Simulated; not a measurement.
## Lattice dynamics of Ca(100) slab, 3 layers

The cell holds 3 atoms: 3 Ca. Cell: a = 3.820 Å, b = 3.820 Å, c = 34.800 Å, α = 90.0°, β = 90.0°, γ = 90.0°. Vacuum lies along c.

| Item | Value |
| --- | --- |
| method | DFT PBE, scalar-relativistic, plane waves, PAW; PAW set soft_1 |
| program | unnamed code |
| settings of one run | cutoff 420 eV, 12×12×1 k-mesh, 4×4×1 q-mesh, Methfessel-Paxton occupations, smearing width 0.2 eV, PAW set soft 1 |
| cost | 4 runs, 26 min in all on 4 threads of Arm Neoverse V1, shared host (the runs of this entry) |
| notes | Values taken over the cell’s volume include its vacuum. The program’s warnings: symmetry narrowed by fft grid. With no gap, or one that is small against the smearing, the frequencies hang on the k mesh and the smearing, most of all near Kohn anomalies. In a sheet or slab the interpolated bending branch near Γ is rough, since the rotational sum rule isn’t imposed. The starting cell was built on a prototype and not taken from a measurement. These are harmonic frequencies at zero temperature: anharmonic shifts, linewidths and thermal expansion are left out. |
| space group after relaxation (within 0.01 Å) | P4/mmm |
| area per atom | 4.86 Å² |
| electronic character | no gap on this mesh |
| highest optical mode at the zone centre (no LO-TO term) | 154 cm⁻¹ |
| lowest optical zone-centre mode | 67.0 cm⁻¹ |
| lowest mode on the q mesh (acoustic modes at Γ apart) | 9.4 cm⁻¹ |
| highest frequency on the path or at a solved wavevector | 171 cm⁻¹ |
| zero-point energy per atom | 19.5 meV |
| heat capacity at 300 K | 24.3 J/(mol atoms K) |
| vibrational entropy at 300 K | 44.8 J/(mol atoms K) |
| imaginary modes on the 4×4×1 q mesh | none |

The structure is a minimum as far as tested: no mode is imaginary at the 6 irreducible wavevectors of the 4×4×1 mesh, and the softest away from the acoustic zeros lies at 9 cm⁻¹. The optical modes at Γ span 67 to 154 cm⁻¹.

[Hosts, paths, dates, database ids (printed as entryN), source tags and the programs' standing remarks are cut or masked in the printed files.]
